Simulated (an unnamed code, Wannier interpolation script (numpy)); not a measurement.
# 1T TiBr2 monolayer: intrinsic Hall effects, part 2 of 2

Aim: the intrinsic anomalous Hall and Nernst conductivities of 1T TiBr2 monolayer, and how far they are converged.

unnamed code; PBE, plane waves, spinors with spin–orbit coupling; Wannier interpolation.

So far. Step 5 (Topological invariants): The lowest 26 bands and the next ones touch, or come too close for this mesh to tell, so no index of the whole zone is read. Step 6 (Wannier functions): The run wrote the overlaps, projections and energies for the next step.

## 7. Interpolation on dense meshes

Level of this step: Wannier interpolation of PBE plane-wave DFT on spinors with spin-orbit coupling, norm-conserving fully relativistic potentials; rigid bands, intrinsic parts; majority spin along the axis (Wannier interpolation script (numpy)).

The Berry curvature peaks sharply where spin–orbit coupling splits states near the Fermi energy, so the sum is repeated on finer meshes, and a temperature smooths the occupation step.

A script picks the subspace from the projections, lowers the spread by a short descent, and takes spin and orbital operators from the orthonormalised projections. Pairs of states closer than 0.02 eV are damped in the spin and orbital sums (the key broadening serves the optics alone). Meshes are rounded to multiples of the Wannier mesh, and the results are averaged over the point group, which imposes its zeros and equalities. The tops of the windows are set anew from the energies on the Wannier mesh. The cell holds 16.2 Å along the normal, vacuum included. Logs give S/cm of that cell; tables and results give the sheet's conductance, and components with a current or field along the normal have no meaning. The axis is that of the majority spin, which the programs print as a positive magnetization.

Input file berry.in:

```
seed = w
model = projections
fermi_energy = 0.72339
temperature = 300
threads = 4
electrons = 18
moments = 0.000 0.000 1.412  0.000 -0.000 0.029  0.000 0.000 0.029
meshes = 52 52 1  108 108 1  160 160 1
reduce_mesh = true
outer_window = -16.64 10.80
frozen_window = -16.64 2.89
subspace_iterations = 15
spread_steps = 150
start = atomic
broadening = 0.05
plane = -0.5 -0.5 -0.0  1 0 0  0 1 0
plane_points = 61
node_window = 0.2
node_mesh = 14
tight_binding_limit = true
bands_file = bands.tsv
path = 0 0 0  0.5 -0 -0  0.33333333 0.33333333 -0  0 0 0
check_window = 1.5
```

Started as:

```sh
python berry.py berry.in
```

The program printed:

```text
Wannier interpolation of Berry-phase quantities

 bands 62, functions 28, k-points 16 (4 4 1), neighbours 8
 states in the outer window: 50 to 53; frozen: 23 to 27
 subspace: Omega_I = 33.5576 A^2 after 15 iterations; least singular value of the projections 4.01e-01; spread descent 150 steps; share on the trial orbitals 0.9866
 total spread 38.9306 A^2
   n      centre (A)                     spread (A^2)
   1   -0.0001    0.0001    8.1150     3.5123
   2    0.0000    0.0000    8.1150     3.1391
   3    0.0000    0.0000    8.1150     1.2089
   4    0.0000   -0.0001    8.1148     1.7381
   5    0.0000    0.0000    8.1150     1.1564
   6    0.0000    0.0000    8.1150     1.2841
[...]
sums are averaged over 12 operations of the point group (6 with time reversal)
 Fermi level of the model for 18 electrons at 300 K: 0.7246 eV (+1 meV from the typed one)

 bands on the path within 1.5 eV of the Fermi level: miss against the run's own, r.m.s. 9.0 meV, largest 58 meV (555 levels)
 model ready after 3 s

 anomalous Hall conductivity at the Fermi level (S/cm)
   mesh            T = 0: yz          zx          xy    |  T: yz          zx          xy       seconds   points summed
   52   52    1          0.0         0.0       116.4  |         0.0         0.0       118.6       1.2      2704
  108  108    1          0.0         0.0       107.5  |         0.0         0.0       108.3       0.6      1200
  160  160    1          0.0         0.0       107.4  |         0.0         0.0       108.4       1.1      2464
 mesh 52 52 1: spin Hall z:xy x:yz y:zx     -53.9      -0.1       1.1; orbital    -124.2     -93.0     -48.2; Nernst   0.000   0.000   0.360
 mesh 108 108 1: spin Hall z:xy x:yz y:zx     -50.2      -0.1       1.0; orbital    -105.1     -93.0     -55.7; Nernst   0.000   0.000   0.290
 mesh 160 160 1: spin Hall z:xy x:yz y:zx     -50.1      -0.1       1.0; orbital    -105.1     -93.0     -55.7; Nernst   0.000   0.000   0.315
 without the off-diagonal position elements, mesh 108 108 1, at T:         0.0         0.0       108.5
 largest part removed by the averaging on the shifted mesh 52 52 1 (noise of model and mesh): ahc 0, shc 0, ohc 10

 at the Fermi level, T = 300 K: states below 18.000, density of states 2.434 /eV a cell
 anomalous Nernst conductivity yz zx xy (A/(m K)):     0.000     0.000     0.315
 plasma energies xx yy zz (eV):    1.418    1.418    0.000
 spin moment of the model (muB):    0.000    0.000    1.959
 orbital moment about the atoms (muB):   0.0000   0.0000  -0.0335
 spin Hall conductivity ((hbar/e) S/cm); rows current, columns field
   x         4.1        0.0        0.0
             0.0       -4.1       -0.1
             0.0       -1.0        0.0
   y         0.0       -4.1        0.1
            -4.1        0.0        0.0
             1.0        0.0        0.0
   z         0.0      -50.1        0.0
            50.1        0.0        0.0
             0.0        0.0        0.0
 orbital (atom-centred) Hall conductivity ((hbar/e) S/cm); rows current, columns field
   x      -224.3        0.0        0.0
             0.0      224.3      -93.0
             0.0       55.7        0.0
   y         0.0      224.3       93.0
           224.3        0.0        0.0
           -55.7        0.0        0.0
   z         0.0     -105.1        0.0
           105.1        0.0        0.0
             0.0        0.0        0.0
[...]
curvature map on 61 x 61 points: largest |Omega| x y z (A^2)        0.3        0.4      384.3

 touching points of neighbouring bands within 0.2 eV: 0 found (0 s; the search isn't exhaustive)
    k (fractional)              lower band  E-EF (eV)  Chern number

 done after 8 s
```

It took 8.5 s on 4 threads of Arm Neoverse V1, shared host; peak memory 0.14 GiB; 18 s of CPU time.

The model follows the run's bands within 1.5 eV of the Fermi energy to 9.0 meV r.m.s. and 58 meV at worst, inside the 50 and 400 meV that were set as limits.

Wannier model against the run's bands. The electronic bands at the labelled points (eV, zero at the Fermi level of the self-consistent run; # counts the bands kept):

| point | #10 | #11 | #12 | #13 | #14 | #15 | #16 | #17 |
| --- | --- | --- | --- | --- | --- | --- | --- | --- |
| Γ | -3.20 | -3.18 | -0.66 | -0.66 | -0.52 | 1.11 | 1.19 | 1.19 |
| 0.47 of the way | -3.81 | -3.75 | -0.92 | -0.22 | -0.10 | 0.75 | 1.06 | 1.31 |
| M | -4.25 | -4.19 | -1.26 | 0.15 | 0.28 | 0.32 | 1.46 | 1.82 |
| 0.47 of the way | -4.57 | -4.51 | -0.85 | 0.09 | 0.20 | 0.75 | 1.33 | 1.75 |
| K | -4.71 | -4.62 | -0.14 | -0.14 | -0.09 | 1.47 | 1.49 | 1.66 |
| 0.47 of the way | -4.12 | -4.06 | -0.57 | -0.51 | 0.16 | 1.13 | 1.14 | 1.15 |
| Γ | -3.20 | -3.18 | -0.66 | -0.66 | -0.52 | 1.11 | 1.19 | 1.19 |

The same for DFT:

| point | #10 | #11 | #12 | #13 | #14 | #15 | #16 | #17 |
| --- | --- | --- | --- | --- | --- | --- | --- | --- |
| Γ | -3.20 | -3.18 | -0.66 | -0.66 | -0.52 | 1.11 | 1.19 | 1.19 |
| M | -4.25 | -4.19 | -1.26 | 0.15 | 0.28 | 0.32 | 1.46 | 1.82 |
| K | -4.70 | -4.66 | -0.16 | -0.13 | -0.09 | 1.46 | 1.48 | 1.63 |
| Γ | -3.20 | -3.18 | -0.66 | -0.66 | -0.52 | 1.11 | 1.19 | 1.19 |

On the meshes from coarse to fine the Hall conductance at 300 K reads 0.497, 0.454 and 0.454 e²/h. The last step changes it by under 1 %, so at the Fermi energy the sum has settled for this model.

On the meshes from coarse to fine the spin Hall component z:xy at 300 K reads -0.226, -0.210 and -0.210 (hbar/e) e²/h. The last step changes it by under 1 %, so at the Fermi energy the sum has settled for this model.

T = 300 K, mesh [160, 160, 1]. The anomalous Hall conductivity, xy by shift of the Fermi energy, zero at the neutral filling:

| shift of the Fermi energy (eV) | anomalous Hall conductivity, xy (e²/h) |
| --- | --- |
| -1.50 | 0 |
| -1.40 | 0 |
| -1.30 | 0 |
| -1.20 | 0.001 |
| -1.10 | 0.003 |
| -1.00 | 0.005 |
| -0.90 | 0.006 |
| -0.80 | 0.007 |
| -0.65 | -0.222 |
| -0.55 | -0.111 |
| -0.45 | 0.102 |
| -0.35 | 0.134 |
| -0.25 | 0.196 |
| -0.15 | 0.233 |
| -0.05 | 0.525 |
| 0.00 | 0.454 |
| 0.05 | 0.349 |
| 0.15 | 0.179 |
| 0.25 | 0.049 |
| 0.35 | 0 |
| 0.45 | -0.002 |
| 0.55 | -0.002 |
| 0.65 | -0.002 |
| 0.80 | -0.003 |
| 0.90 | -0.004 |
| 1.00 | -0.045 |
| 1.10 | -1.21 |
| 1.20 | 0.125 |
| 1.30 | 0.692 |
| 1.40 | 0.488 |
| 1.50 | -0.257 |

T = 300 K, mesh [160, 160, 1]. Table of spin Hall conductivity, z:xy by shift of the Fermi energy, zero at the neutral filling:

| shift of the Fermi energy (eV) | spin Hall conductivity, z:xy ((hbar/e) e²/h) |
| --- | --- |
| -1.50 | 0.003 |
| -1.40 | 0.003 |
| -1.35 | 0.002 |
| -1.25 | 0.002 |
| -1.20 | 0.002 |
| -1.10 | 0 |
| -1.00 | 0 |
| -0.95 | -0.001 |
| -0.85 | -0.002 |
| -0.75 | -0.002 |
| -0.70 | 0.003 |
| -0.60 | 0.039 |
| -0.55 | -0.005 |
| -0.45 | -0.05 |
| -0.35 | -0.066 |
| -0.30 | -0.08 |
| -0.20 | -0.108 |
| -0.10 | -0.194 |
| -0.05 | -0.235 |
| 0.00 | -0.21 |
| 0.05 | -0.167 |
| 0.10 | -0.127 |
| 0.20 | -0.052 |
| 0.30 | -0.001 |
| 0.35 | 0.002 |
| 0.45 | 0 |
| 0.55 | -0.002 |
| 0.60 | -0.002 |
| 0.70 | -0.003 |
| 0.75 | -0.003 |
| 0.85 | -0.003 |
| 0.95 | -0.001 |
| 1.00 | 0.004 |
| 1.10 | 0.053 |
| 1.20 | 0.069 |
| 1.25 | 0.294 |
| 1.35 | 0.071 |
| 1.40 | -0.033 |
| 1.50 | 0.018 |

Sign(Ω) log10(1 + |Ω|/Å²), Ω along z of the filled states over k along [1.0, 0.0, 0.0] and k along [0.0, 1.0, 0.0].

Values, 12 rows by 16 columns, each cell a mean:
```
-0.01 -0.01 -0.06 -0.07 -0.06 -0.09 -0.03 -0.01 -0.01 -0.02 -0.07 -0.19 -0.14 -0.22 -0.02 -0.02
-0.04 -0.01 -0.03 -0.06 -0.04 -0.04 -0.05 -0.03 -0.01 -0.02 -0.06 -0.57 -0.57 -0.66 -0.39 -0.07
-0.08 -0.05 -0.07 -0.19 -0.06 -0.03 -0.03 -0.05 -0.06 -0.06 -0.08 -0.14 -0.29 -0.45 -0.45 -0.13
-0.07 -0.04 -0.04 -0.05  0.00  0.01  0.02  0.02  0.00 -0.03 -0.04 -0.05 -0.09 -0.47 -0.36 -0.14
-0.07 -0.06 -0.04 -0.02  0.02  0.00 -0.01  0.00  0.01  0.02 -0.02 -0.04 -0.05 -0.07 -0.02 -0.04
-0.01 -0.02 -0.09 -0.09  0.01  0.00 -0.03 -0.06 -0.05 -0.01  0.01 -0.02 -0.08 -0.02 -0.02 -0.01
-0.01 -0.01 -0.04 -0.13 -0.03  0.01 -0.01 -0.05 -0.07 -0.04  0.00  0.01 -0.09 -0.05 -0.02 -0.01
-0.03 -0.02 -0.07 -0.06 -0.04 -0.02  0.01  0.00 -0.02 -0.02  0.01  0.02 -0.03 -0.05 -0.05 -0.06
-0.14 -0.36 -0.47 -0.09 -0.05 -0.04 -0.04 -0.01  0.01  0.01  0.02  0.02 -0.04 -0.04 -0.05 -0.07
-0.12 -0.44 -0.45 -0.30 -0.14 -0.08 -0.05 -0.10 -0.11 -0.04 -0.03 -0.04 -0.14 -0.06 -0.05 -0.08
-0.07 -0.38 -0.66 -0.58 -0.59 -0.06 -0.03 -0.02 -0.02 -0.05 -0.04 -0.04 -0.05 -0.03 -0.01 -0.04
-0.01 -0.01 -0.21 -0.14 -0.21 -0.07 -0.01 -0.01 -0.02 -0.04 -0.08 -0.06 -0.07 -0.07 -0.02 -0.01
```
Columns: k along [1.0, 0.0, 0.0] from -0.5 to 0.5; rows upwards: k along [0.0, 1.0, 0.0] from -0.5 to 0.5.

## 8. By hand

The log gives 108.4 S/cm for a cell 16.23 Å high. A sheet's conductance is that value times the height: 108.4 S/cm × 16.23×10⁻⁸ cm = 1.759×10⁻⁵ S. One quantum is e²/h = 3.874×10⁻⁵ S, so the sheet carries 0.454 e²/h, whatever the vacuum.

## 9. Summary of results

```yaml
state: ferromagnetic
anomalous_hall_conductivity_at_300_k_sigma_xy: 0.454 e²/h
anomalous_nernst_conductivity_at_300_k: 0.51 nA/K, in doubt
spin_hall_conductivity_z_xy_spin_current_field_at_300_k: -0.21 (hbar/e) e²/h
wannier_functions: 28, miss along the path 9.0 meV r.m.s. near the Fermi energy
```

At 300 K the intrinsic Hall conductivity of the sheet is 0.454 e²/h. The spin Hall conductivity z:xy is -0.21 (hbar/e) e²/h. Within ±1.0 eV this spin Hall component is largest in size, about -0.23, with the Fermi energy shifted by -0.05 eV, and it changes sign in that range; away from zero shift the mesh wasn't checked. In doubt: the Nernst value (not checked against a second model). A shift of the Fermi energy by ±0.1 eV moves the largest component between 0.26 and 0.525 e²/h, so doping, disorder or another functional can change it much. Leaving out the off-diagonal position elements (the tight-binding limit) moves the Hall vector by 0.10 %. The curvature is concentrated in small spots (up to 384 Å² on the map), which is why the sums need dense meshes. In the results only the spin Hall component with the spin along the moments is given; where spin–orbit splittings are small, it also hangs on the damping of close pairs (0.02 eV here). Only the intrinsic part is computed; wherever there are carriers, scattering adds side-jump and skew parts of either sign. The typed magnetic state was kept; it was not shown to be the lowest, and a real sample may order otherwise. Without a Hubbard U, semilocal functionals describe the d shells of such compounds poorly.

[Logs and program files are shortened in this print: banners, set-up blocks, solver, clock and traceback lines can be left out without a mark of their own.]

[Logs are printed without paths, hosts, clocks, repeated set-up lines and the standing remarks that a program may print on its own settings, such as how far it seeks lower states.]

[Hosts, paths, dates, database ids (printed as entryN), source tags and the programs' standing remarks are cut or masked in the printed files.]

[Where a cell is said to come from a database of computed structures, the database is the Materials Project.]

[Lattice constants of own cells that a recipe calls measured were typed without a cited source.]
